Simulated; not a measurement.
# A frame of glassy nearly rigid 91GeO2-6Al2O3-3Sc2O3 (mol %) from 2500 K (102 atoms) under strain, part 2 of 3

How stiff is a frame of glassy nearly rigid 91GeO2-6Al2O3-3Sc2O3 (mol %) from 2500 K (102 atoms)?

Kohn-Sham DFT, PBE, PAW (set soft_1), plane waves.

The cell: 29 Ge, 4 Al, 2 Sc and 67 O. The network of bonds at the start is that of the classical potential that made the cell. Sampling is at Γ alone.

So far. Step 2 (Single point at the start): The r.m.s. force at the start is 2.7 eV/Å. Step 3 (Cell and atoms relaxed): The relaxation converged after 24 steps, with a largest force component of 0.040 eV/Å.

**4. Single point at the relaxed geometry**

One more single point at the end of the walk gives the fuller output and checks the residual forces.

input.yaml reads:

```yaml
crystal:
  lattice:
    - [11.332, -0.14699, -0.16938]
    - [-0.14699, 11.33662, -0.26545]
    - [-0.16938, -0.26545, 11.62519]
  atoms:
    - { symbol: Ge, position: [0.07616, 0.65178, 0.92654] }
    - { symbol: Ge, position: [0.89854, 0.5157, 0.10081] }
    - { symbol: Ge, position: [0.73898, 0.37183, 0.58756] }
    - { symbol: Ge, position: [0.53042, 0.24525, 0.03734] }
    - { symbol: Ge, position: [0.80507, 0.53288, 0.36751] }
    - { symbol: Ge, position: [0.67162, 0.09571, 0.20935] }
    [... 90 atom lines left out ...]
    - { symbol: O, position: [0.9279, 0.14903, 0.02889] }
    - { symbol: O, position: [0.69221, 0.74492, 0.00439] }
    - { symbol: O, position: [0.53811, 0.59845, 0.61424] }
    - { symbol: O, position: [0.42132, 0.54998, 0.28764] }
    - { symbol: O, position: [0.92281, 0.83116, 0.61714] }
    - { symbol: O, position: [0.57555, 0.9208, 0.84173] }
kpoints:
  mp_grid: { grid: [1, 1, 1] }
hamiltonian:
  xc: pbe
  pseudopotentials: { kind: paw, paw: { folder: soft_1 } }
scf:
  occupations: { method: fermi_dirac, width: 0.215 }
output:
  forces: true
  stress: true
  populations: true
  dos:
    method: { smearing: { sigma: 0.08 } }
    de: 0.1
    projected: { site_lists: { Al: [Al], Ge: [Ge], O: [O], Sc: [Sc] } }
  eigenvalues: true
  write_density: true
  write_potential: true
  volumetric_format: npy
```

Run with:

```sh
$ dft run input.yaml --threads 4 --pin off --max-ram 8192MiB --backend cpu --events-out ev --progress --plain --runs-dir out
```

Numbers of over 12 decimals in the logs are rounded to 6 here.

What it wrote:

```text
[...]
Crystal: 102 atoms, lattice volume = 1492.060 Å³
Basis set: ecut = 420 eV, 29153 PW (Γ), exchange–correlation on 160×160×160 points (8 copies of the dense FFT grid, shifted against one another)
Bands: 545, of which v1, the nominal top of the filled ones, is band 421 counted from 1 (420 counted from 0)
Symmetry: 1 space group operations
[...]
k-points: 1
[...]
SCF iter   1: F=—  HF=-169035.213318 eV  |F-HF|=—  |Δ(HF+E_count)|=         —  Δρ=9.60e-2  dr2=1.04e2  ethr=3.10e-3  ⟨swp⟩=5.0  Hψ=2180  notcnv=0  defer=8
[...]
SCF iter  13: F=-169005.290120 eV  HF=-169005.290120 eV  |F-HF|=3.58e-8  |Δ(HF+E_count)|=   1.58e-7  Δρ=1.39e-6  dr2=3.21e-8  ethr=1.19e-11  ⟨swp⟩=15.0  Hψ=4277  notcnv=0
SCF 1 converged in 13 iterations: F = -169005.290120 eV  dr2 = 3.21e-8
[...]
SCF converged after 13 iterations
Free energy (F): -169005.290120 eV
[...]
Internal energy: -169005.235937 eV  (E = F + TS)
E sigma→0 (E₀):  -169005.263029 eV
Entropy (-TS):   -0.054183 eV (-0.531 meV/atom)
Fermi energy:    4.975128 eV
[...]
--- Forces (eV/Å), atoms counted from 1 ---
  atom   1  Ge     0.01343487     0.00308912    -0.00086180
  atom   2  Ge    -0.01272818    -0.01928673    -0.01638258
  atom   3  Ge    -0.00164729     0.01087710    -0.00580234
  atom   4  Ge     0.00956652     0.00632177     0.00167041
  atom   5  Ge    -0.00660119    -0.01664352     0.01431619
  atom   6  Ge     0.01017778     0.00262917    -0.00900169
  atom   7  Ge    -0.01543349    -0.00801704    -0.00048309
  atom   8  Ge     0.01139893     0.01026438     0.00667647
  atom   9  Ge     0.00378111    -0.00916602     0.00599098
  atom  10  Ge     0.00700416    -0.01435631     0.00831822
  atom  11  Ge    -0.00749969     0.01948065     0.00201034
  atom  12  Ge    -0.00946686     0.00795881     0.00205882
  atom  13  Ge    -0.00814344     0.01296283    -0.00713545
  atom  14  Ge     0.00102210     0.00566435     0.02024947
[...]
atom 101  O     -0.00213752    -0.00689833     0.00810672
  atom 102  O      0.00771761     0.00297322    -0.00021781
  max |Σ_I F_I| component: 1.10e-4 eV/Å
--- Stress (GPa, compression-positive) ---
       -0.025544       0.002146       0.001454
        0.002146      -0.023358      -0.002721
        0.001452      -0.002723      -0.021538
  P = ⅓ Tr σ = -0.0235 GPa (-0.235 kbar)
--- Band table (eV) ---
[...]
--- Löwdin populations: 102 sites ---
  site symbol       q [e]
     0     Ge     12.4811
     1     Ge     12.4746
     2     Ge     12.5581
[...]
101      O      6.6658
  spilling = 0.006227 (of n_electrons = 842.000000)
```

Wall time 42 s (4 threads of Arm Neoverse V2, shared host); peak memory 2.5 GiB.

Numbers from this run:

* free energy: -169005.2901 eV
* free energy per atom: -1656.9146 eV/atom
* SCF cycles: 13
* pressure: -0.02348 GPa
* r.m.s. force component: 0.00831 eV/Å
* longest force: 0.0421 eV/Å
* Fermi energy: 4.975 eV
* gap (highest filled to lowest empty level): 2.354 eV
* spilling of the projection: 0.006227

Löwdin charges by element and coordination (they lack the spilled electrons, 0.051 e an atom on average):

```csv
element,coordination,atoms,mean charge (e),spread,least,most
Al,all,4,1.35,0.0136,1.33,1.36
Ge,all,29,1.50,0.0241,1.44,1.53
Ge,4,26,1.50,0.019,1.46,1.53
Ge,5,3,1.45,0.0058,1.44,1.46
O,all,67,-0.689,0.0394,-0.780,-0.616
O,2,54,-0.687,0.0403,-0.780,-0.616
O,3,13,-0.696,0.0349,-0.773,-0.657
Sc,all,2,1.30,0.0075,1.29,1.30
```

States in the cell by windows of 1 eV, zero at the Fermi level; the larger projections on atomic orbitals stand beside the total:

```csv
from (eV),to (eV),total,O p,Ge p,Ge s,O s
-18,-17,24.8,0.2,2.7,0.3,19.5
-17,-11,0.0,0.0,0.0,0.0,0.0
-11,-10,11.7,6.0,0.4,4.6,0.6
-10,-9,17.6,9.3,0.9,5.7,1.3
-9,-8,13.8,7.7,1.1,3.5,1.2
-8,-7,15.0,9.3,1.6,2.4,1.0
-7,-6,41.5,30.2,8.4,0.6,0.7
-6,-5,42.1,31.7,7.0,0.5,1.2
-5,-4,45.6,37.0,4.2,0.4,1.9
-4,-3,78.7,70.7,3.1,0.3,1.8
-3,-2,104.5,99.4,1.4,0.2,0.9
-2,-1,31.4,30.1,0.3,0.0,0.2
-1,0,0.0,0.0,0.0,0.0,0.0
0,1,0.6,0.1,0.0,0.3,0.1
1,2,1.4,0.3,0.0,0.6,0.3
2,3,14.8,3.8,1.3,5.0,1.9
3,4,26.9,5.9,2.8,6.3,2.5
4,5,23.9,5.8,4.0,5.7,2.4
```

The curve was stored every 0.100 eV, coarse against its broadening of 0.08 eV, so these counts are rough.

Between -26 and -18 eV lie 399 more states.

The levels nearest the highest filled one (over half full), pooled over k-points and spins:

```csv
level less the highest filled one (eV),occupation
-0.310,2.00
-0.276,2.00
-0.240,2.00
-0.208,2.00
-0.0313,2.00
0,2.00
2.35,0.018
3.63,0
3.71,0
3.79,0
3.84,0
4.17,0
```

Valence density in the ac plane at fractional y = 0.516, with atoms of Ge and Al and O within 0.2 Å of it. It is the smooth field of the valence electrons, not physical close to the nuclei.

Ten steps, logarithmic in the rise over the least value, from '0' (0 e/Å³) to '9' (26 e/Å³), each cell a mean:
```
00011000000000000111122356531000
01244210000000000001111233210000
02566421000000000023321000000000
02466421100000000135542000000000
01233222221100000135542000000000
00001122344310000012211000000000
00000012344310000000001111000000
00000001233210000000012344310000
00000000011111111110012576410000
00000000001221111110002455310000
00000000002332111100001122100000
00000000013554210000000000000111
21000000013554211110000000012454
31000000012332112321001123323676
21001111001111112221001258853455
10001111000123221100000158842221
00000010001245531000000123321000
00000000001245431000000012321000
00000000000123210000000023432100
00000000111111110000000012332210
00000002443222112221000001247741
10000014675321124542100011259962
10000013564210135652111233336531
00000001222100013332112356532111
```
Columns run along a (11.3 Å), rows up along c (11.6 Å). Atoms in or near the plane, at fractional coordinates: Ge at (0.90, 0.10), Ge at (0.81, 0.37), Al at (0.29, 0.36), O at (0.79, 0.99), O at (0.28, 0.08), O at (0.95, 0.43), O at (0.11, 0.87), O at (0.77, 0.63).

Electrostatic potential energy in the ac plane at fractional y = 0.516, with atoms of Ge and Al and O within 0.2 Å of it. With pseudopotentials it is smooth inside the atoms' cores, unlike the true potential.

Ten even steps from '0' (-30 eV) to '9' (11 eV), each cell a mean:
```
99999999999999999986545500179999
99755899999999999987667876899999
98200388899999999986578999999999
98300466688999999960038999999999
99977643468999999961158999999999
99998644444799999987788999999999
99998877622699999998888899999999
99999988876788899998888634899999
99999999987656789999888100399999
99999999987545789999998412699999
99999999987656889999999988999999
99899999986104888888899999999999
78888999885105876567899988788523
48889987655678864346788753345000
78899875576578875446888523324212
99999975797566787777888523325889
99999986555530278888888753357899
99999998777741279999999887678999
99999999988877789999999986368889
89999999998765688999999997655567
89999998546654578899999998633325
89999994001665673138999998524434
89999996103788872027778865433336
99999999878999997677556500056678
```
Columns run along a (11.3 Å; values clipped at the 3rd and 97th percentile), rows up along c (11.6 Å). Atoms in or near the plane, at fractional coordinates: Ge at (0.90, 0.10), Ge at (0.81, 0.37), Al at (0.29, 0.36), O at (0.79, 0.99), O at (0.28, 0.08), O at (0.95, 0.43), O at (0.11, 0.87), O at (0.77, 0.63).

The highest filled and lowest empty levels differ by 2.35 eV (at Γ alone); a semilocal functional tends to put such gaps too low. In a disordered cell it changes from sample to sample, and tail or defect levels can set it. Mean Löwdin charges: Al +1.35, Ge +1.50, O -0.69, Sc +1.30 e (they miss 0.62 % of the electrons, so they add up to more than the cell's charge). The largest share in the top eV of filled states is O p (97 % of the projected weight), and in the lowest eV of empty states Ge s (47 % of the projected weight).

**5. Volume -3 %**

The relaxed cell is scaled evenly and the atoms are relaxed again; the stress at the end gives one point of P(V).

input.yaml, the sections that differ from step 4:

```yaml
crystal:
  lattice:
    - [11.21753, -0.14551, -0.16767]
    - [-0.14551, 11.2221, -0.26277]
    - [-0.16767, -0.26277, 11.50776]
  atoms:
    [... the 102 atom lines of step 4 ...]
scf:
  occupations: { method: fixed }
output:
  forces: true
  eigenvalues: true
  stress: true
relax:
  f_tol: 0.05
  max_steps: 70
# kpoints, hamiltonian: as in step 4
```

What it wrote:

```text
Warning: output.stress: scf.convergence.dr2_threshold = 1e-7 eV (the SCF's general default) is looser than the 1.02e-8 eV advised for a printed stress (1e-10 eV for each atom of the cell: 102). What an SCF threshold leaves in a stress goes as its square root, and in the free energy as the threshold itself, and one threshold admits the most on a small cell: [...]
[...]
Crystal: 102 atoms, lattice volume = 1447.299 Å³
Basis set: ecut = 420 eV, 28303 PW (Γ), exchange–correlation on 150×160×160 points (8 copies of the dense FFT grid, shifted against one another)
Bands: 523, of which v1, the nominal top of the filled ones, is band 421 counted from 1 (420 counted from 0)
Symmetry: 1 space group operations
[...]
k-points: 1
[...]
SCF iter   1: F=—  HF=-169036.246583 eV  |F-HF|=—  |Δ(HF+E_count)|=         —  Δρ=9.95e-2  dr2=1.09e2  ethr=3.10e-3  ⟨swp⟩=4.0  Hψ=1870  notcnv=0  defer=96
[...]
SCF iter   9: F=—  HF=-169004.686862 eV  |F-HF|=—  |Δ(HF+E_count)|=   2.37e-4  Δρ=5.95e-5  dr2=4.63e-5  ethr=3.60e-8  ⟨swp⟩=2.0  Hψ=845  notcnv=0  defer=100
SCF iter  10: F=-169004.686884 eV  HF=-169004.686883 eV  |F-HF|=6.72e-7  |Δ(HF+E_count)|=   2.18e-5  Δρ=2.37e-5  dr2=8.24e-6  ethr=5.50e-9  ⟨swp⟩=13.0  Hψ=2695  notcnv=0
SCF 1 converged in 10 iterations: F = -169004.686884 eV  dr2 = 8.24e-6
[...]
relax step   1: F+E_penalty+E_count = -169004.68688416 eV  Δ(F+E_penalty+E_count) = +0.000e0 eV  max|allowed force component| = 4.231e-1 eV/Å  Δτ_max = 0.0000 Å  (10 SCF iters, dr2 threshold 6.25e-5 eV, accepted)
[...]
relax step   2: F+E_penalty+E_count = -169004.93888948 eV  Δ(F+E_penalty+E_count) = -2.520e-1 eV  max|allowed force component| = 2.294e-1 eV/Å  Δτ_max = 0.0459 Å  (7 SCF iters, dr2 threshold 1.12e-5 eV, accepted)
[...]
relax step   3: F+E_penalty+E_count = -169005.05718366 eV  Δ(F+E_penalty+E_count) = -1.183e-1 eV  max|allowed force component| = 1.010e-1 eV/Å  Δτ_max = 0.0496 Å  (8 SCF iters, dr2 threshold 3.29e-6 eV, accepted)
relax step   4: F+E_penalty+E_count = -169004.95641132 eV  Δ(F+E_penalty+E_count) = +1.008e-1 eV  max|allowed force component| = 9.522e-1 eV/Å  Δτ_max = 0.1460 Å  (10 SCF iters, rejected (line search))
relax step   5: F+E_penalty+E_count = -169005.08628102 eV  Δ(F+E_penalty+E_count) = -2.910e-2 eV  max|allowed force component| = 1.391e-1 eV/Å  Δτ_max = 0.0673 Å  (10 SCF iters, accepted)
relax step   6: F+E_penalty+E_count = -169005.09281867 eV  Δ(F+E_penalty+E_count) = -6.538e-3 eV  max|allowed force component| = 1.406e-1 eV/Å  Δτ_max = 0.0294 Å  (6 SCF iters, dr2 threshold 3.74e-6 eV, accepted)
relax step   7: F+E_penalty+E_count = -169005.10387515 eV  Δ(F+E_penalty+E_count) = -1.106e-2 eV  max|allowed force component| = 1.467e-1 eV/Å  Δτ_max = 0.1500 Å  (7 SCF iters, dr2 threshold 1.98e-5 eV, accepted)
relax step   8: F+E_penalty+E_count = -169005.11297705 eV  Δ(F+E_penalty+E_count) = -9.102e-3 eV  max|allowed force component| = 7.066e-2 eV/Å  Δτ_max = 0.0394 Å  (6 SCF iters, dr2 threshold 2.15e-5 eV, accepted)
relax step   9: F+E_penalty+E_count = -169005.12991972 eV  Δ(F+E_penalty+E_count) = -1.694e-2 eV  max|allowed force component| = 1.145e-1 eV/Å  Δτ_max = 0.2000 Å  (10 SCF iters, accepted)
relax step  10: F+E_penalty+E_count = -169005.13522784 eV  Δ(F+E_penalty+E_count) = -5.308e-3 eV  max|allowed force component| = 1.323e-1 eV/Å  Δτ_max = 0.1426 Å  (8 SCF iters, dr2 threshold 3.04e-6 eV, accepted)
relax step  11: F+E_penalty+E_count = -169005.14364609 eV  Δ(F+E_penalty+E_count) = -8.418e-3 eV  max|allowed force component| = 1.138e-1 eV/Å  Δτ_max = 0.1099 Å  (6 SCF iters, dr2 threshold 1.75e-5 eV, accepted)
relax step  12: F+E_penalty+E_count = -169005.14773476 eV  Δ(F+E_penalty+E_count) = -4.089e-3 eV  max|allowed force component| = 7.486e-2 eV/Å  Δτ_max = 0.0297 Å  (6 SCF iters, dr2 threshold 9.59e-6 eV, accepted)
[...]
relax step  13: F+E_penalty+E_count = -169005.15074643 eV  Δ(F+E_penalty+E_count) = -3.012e-3 eV  max|allowed force component| = 3.282e-2 eV/Å  Δτ_max = 0.0096 Å  (8 SCF iters, accepted)
SCF converged after 8 iterations
Free energy (F): -169005.150746 eV
[...]
Internal energy: -169005.150746 eV  (E = F + TS)
E sigma→0 (E₀):  -169005.150746 eV
Fermi energy:    4.062849 eV
[...]
Σ components = -169005.150746   (vs F -169005.150746, Δ=0.00e0)
--- Forces (eV/Å), atoms counted from 1 ---
  atom   1  Ge     0.00237854    -0.00151852    -0.00462976
  atom   2  Ge     0.01002708    -0.00128155    -0.00462658
  atom   3  Ge    -0.01937980    -0.00977545     0.00053255
  atom   4  Ge    -0.00681483     0.01345674     0.00058557
[...]
atom 102  O     -0.00525184    -0.00682521    -0.00132914
  max |Σ_I F_I| component: 4.85e-5 eV/Å
--- Stress (GPa, compression-positive) ---
        1.162950      -0.271853       0.036302
       -0.271853       1.286253      -0.268788
        0.036300      -0.268790       1.235571
  P = ⅓ Tr σ = 1.2283 GPa (12.283 kbar)
--- Band table (eV) ---
[...]
--- Relaxed structure (13 steps of the walk, 12 accepted, 0 SCFs on fresh bases) ---
  F+E_penalty+E_count = -169005.15074643 eV   max|allowed force component| = 3.282e-2 eV/Å
  atoms:
    - { symbol: Ge, position: [0.073330, 0.653662, 0.929856] }
    - { symbol: Ge, position: [0.898777, 0.516282, 0.102229] }
    - { symbol: Ge, position: [0.743904, 0.371579, 0.582525] }
    - { symbol: Ge, position: [0.534167, 0.248950, 0.037685] }
[...]
- { symbol: O, position: [0.576975, 0.923811, 0.851573] }
```

It took 5.3 min on 4 threads; peak memory 2.4 GiB; 20 min of CPU time.

The program notes that the SCF threshold is loose for the stress.

The relaxation converged after 13 steps, 0.464 eV below its start, with a largest force component of 0.033 eV/Å.

Volume -3 %: the energy stands 0.139 eV above that of the reference, at a pressure of 1.23 GPa.

**6. Volume +3 %**

The relaxed cell is scaled to another volume.

input.yaml, the sections that differ from step 5:

```yaml
crystal:
  lattice:
    - [11.44421, -0.14845, -0.17106]
    - [-0.14845, 11.44887, -0.26808]
    - [-0.17106, -0.26808, 11.7403]
  atoms:
    [... the 102 atom lines of step 4 ...]
# kpoints, hamiltonian, scf, output, relax: as in step 5
```

What it wrote:

```text
[...]
Crystal: 102 atoms, lattice volume = 1536.823 Å³
Basis set: ecut = 420 eV, 30023 PW (Γ), exchange–correlation on 160×160×160 points (8 copies of the dense FFT grid, shifted against one another)
Bands: 523, of which v1, the nominal top of the filled ones, is band 421 counted from 1 (420 counted from 0)
Symmetry: 1 space group operations
[...]
k-points: 1
[...]
SCF iter   1: F=—  HF=-169033.149654 eV  |F-HF|=—  |Δ(HF+E_count)|=         —  Δρ=9.28e-2  dr2=9.83e1  ethr=3.10e-3  ⟨swp⟩=4.0  Hψ=1862  notcnv=0  defer=96
[...]
SCF iter   9: F=—  HF=-169004.725604 eV  |F-HF|=—  |Δ(HF+E_count)|=   2.42e-4  Δρ=6.93e-5  dr2=6.63e-5  ethr=4.49e-8  ⟨swp⟩=2.0  Hψ=845  notcnv=0  defer=100
SCF iter  10: F=-169004.725634 eV  HF=-169004.725633 eV  |F-HF|=1.41e-6  |Δ(HF+E_count)|=   2.88e-5  Δρ=2.62e-5  dr2=1.12e-5  ethr=7.42e-9  ⟨swp⟩=13.0  Hψ=2710  notcnv=0
SCF 1 converged in 10 iterations: F = -169004.725634 eV  dr2 = 1.12e-5
[...]
relax step   1: F+E_penalty+E_count = -169004.72563399 eV  Δ(F+E_penalty+E_count) = +0.000e0 eV  max|allowed force component| = 3.782e-1 eV/Å  Δτ_max = 0.0000 Å  (10 SCF iters, dr2 threshold 6.25e-5 eV, accepted)
[...]
relax step   2: F+E_penalty+E_count = -169004.95014952 eV  Δ(F+E_penalty+E_count) = -2.245e-1 eV  max|allowed force component| = 1.922e-1 eV/Å  Δτ_max = 0.0490 Å  (7 SCF iters, dr2 threshold 8.94e-6 eV, accepted)
[...]
relax step   3: F+E_penalty+E_count = -169005.05035499 eV  Δ(F+E_penalty+E_count) = -1.002e-1 eV  max|allowed force component| = 9.537e-2 eV/Å  Δτ_max = 0.0459 Å  (9 SCF iters, accepted)
relax step   4: F+E_penalty+E_count = -169004.93508148 eV  Δ(F+E_penalty+E_count) = +1.153e-1 eV  max|allowed force component| = 1.002e0 eV/Å  Δτ_max = 0.1666 Å  (11 SCF iters, rejected (line search))
relax step   5: F+E_penalty+E_count = -169005.07345331 eV  Δ(F+E_penalty+E_count) = -2.310e-2 eV  max|allowed force component| = 5.827e-2 eV/Å  Δτ_max = 0.0674 Å  (10 SCF iters, accepted)
relax step   6: F+E_penalty+E_count = -169005.07515661 eV  Δ(F+E_penalty+E_count) = -1.703e-3 eV  max|allowed force component| = 5.627e-2 eV/Å  Δτ_max = 0.0086 Å  (7 SCF iters, accepted)
[...]
relax step   7: F+E_penalty+E_count = -169005.07639358 eV  Δ(F+E_penalty+E_count) = -1.237e-3 eV  max|allowed force component| = 2.850e-2 eV/Å  Δτ_max = 0.0056 Å  (6 SCF iters, accepted)
SCF converged after 6 iterations
Free energy (F): -169005.076394 eV
[...]
Internal energy: -169005.076394 eV  (E = F + TS)
E sigma→0 (E₀):  -169005.076394 eV
Fermi energy:    3.314084 eV
[...]
Σ components = -169005.076394   (vs F -169005.076394, Δ=0.00e0)
--- Forces (eV/Å), atoms counted from 1 ---
  atom   1  Ge    -0.00475052     0.00218217    -0.00411892
  atom   2  Ge     0.00576285    -0.00286223    -0.00724153
  atom   3  Ge    -0.00154721     0.00756628    -0.01416840
  atom   4  Ge     0.00715014    -0.00231534     0.00673429
[...]
atom 102  O     -0.00284385    -0.00197158     0.00114488
  max |Σ_I F_I| component: 1.51e-4 eV/Å
--- Stress (GPa, compression-positive) ---
       -1.447751       0.030627      -0.097193
        0.030627      -1.307667       0.123602
       -0.097195       0.123600      -1.470437
  P = ⅓ Tr σ = -1.4086 GPa (-14.086 kbar)
--- Band table (eV) ---
[...]
--- Relaxed structure (7 steps of the walk, 6 accepted, 0 SCFs on fresh bases) ---
  F+E_penalty+E_count = -169005.07639358 eV   max|allowed force component| = 2.850e-2 eV/Å
  atoms:
    - { symbol: Ge, position: [0.074970, 0.651089, 0.922064] }
    - { symbol: Ge, position: [0.898562, 0.515057, 0.100250] }
    - { symbol: Ge, position: [0.736720, 0.373001, 0.593659] }
    - { symbol: Ge, position: [0.529328, 0.242945, 0.035366] }
[...]
- { symbol: O, position: [0.577049, 0.925221, 0.839578] }
```

Run time: 3.1 min. Hardware: 4 threads; peak memory 2.5 GiB; 12 min of CPU time.

The relaxation converged after 7 steps, 0.351 eV below its start, with a largest force component of 0.029 eV/Å.

Volume +3 %: the energy stands 0.214 eV above that of the reference, at a pressure of -1.41 GPa.

**7. Volume -6 %**

The relaxed cell is scaled to another volume.

Input and log are left out; they have the form of those shown for this kind of step.

Wall time 5.3 min (4 threads of Arm Neoverse V2, shared host); peak memory 2.3 GiB; 20 min of CPU time.

The relaxation converged after 14 steps, 1.87 eV below its start, with a largest force component of 0.029 eV/Å.

Volume -6 %: the energy stands 0.697 eV above that of the reference, at a pressure of 2.75 GPa.

(Part 2 of 3 ends here.)

[Logs are printed without paths, hosts, clocks, repeated set-up lines and the standing remarks that a program may print on its own settings, such as how far it seeks lower states.]

[Hosts, paths, dates, database ids (printed as entryN), source tags and the programs' standing remarks are cut or masked in the printed files.]
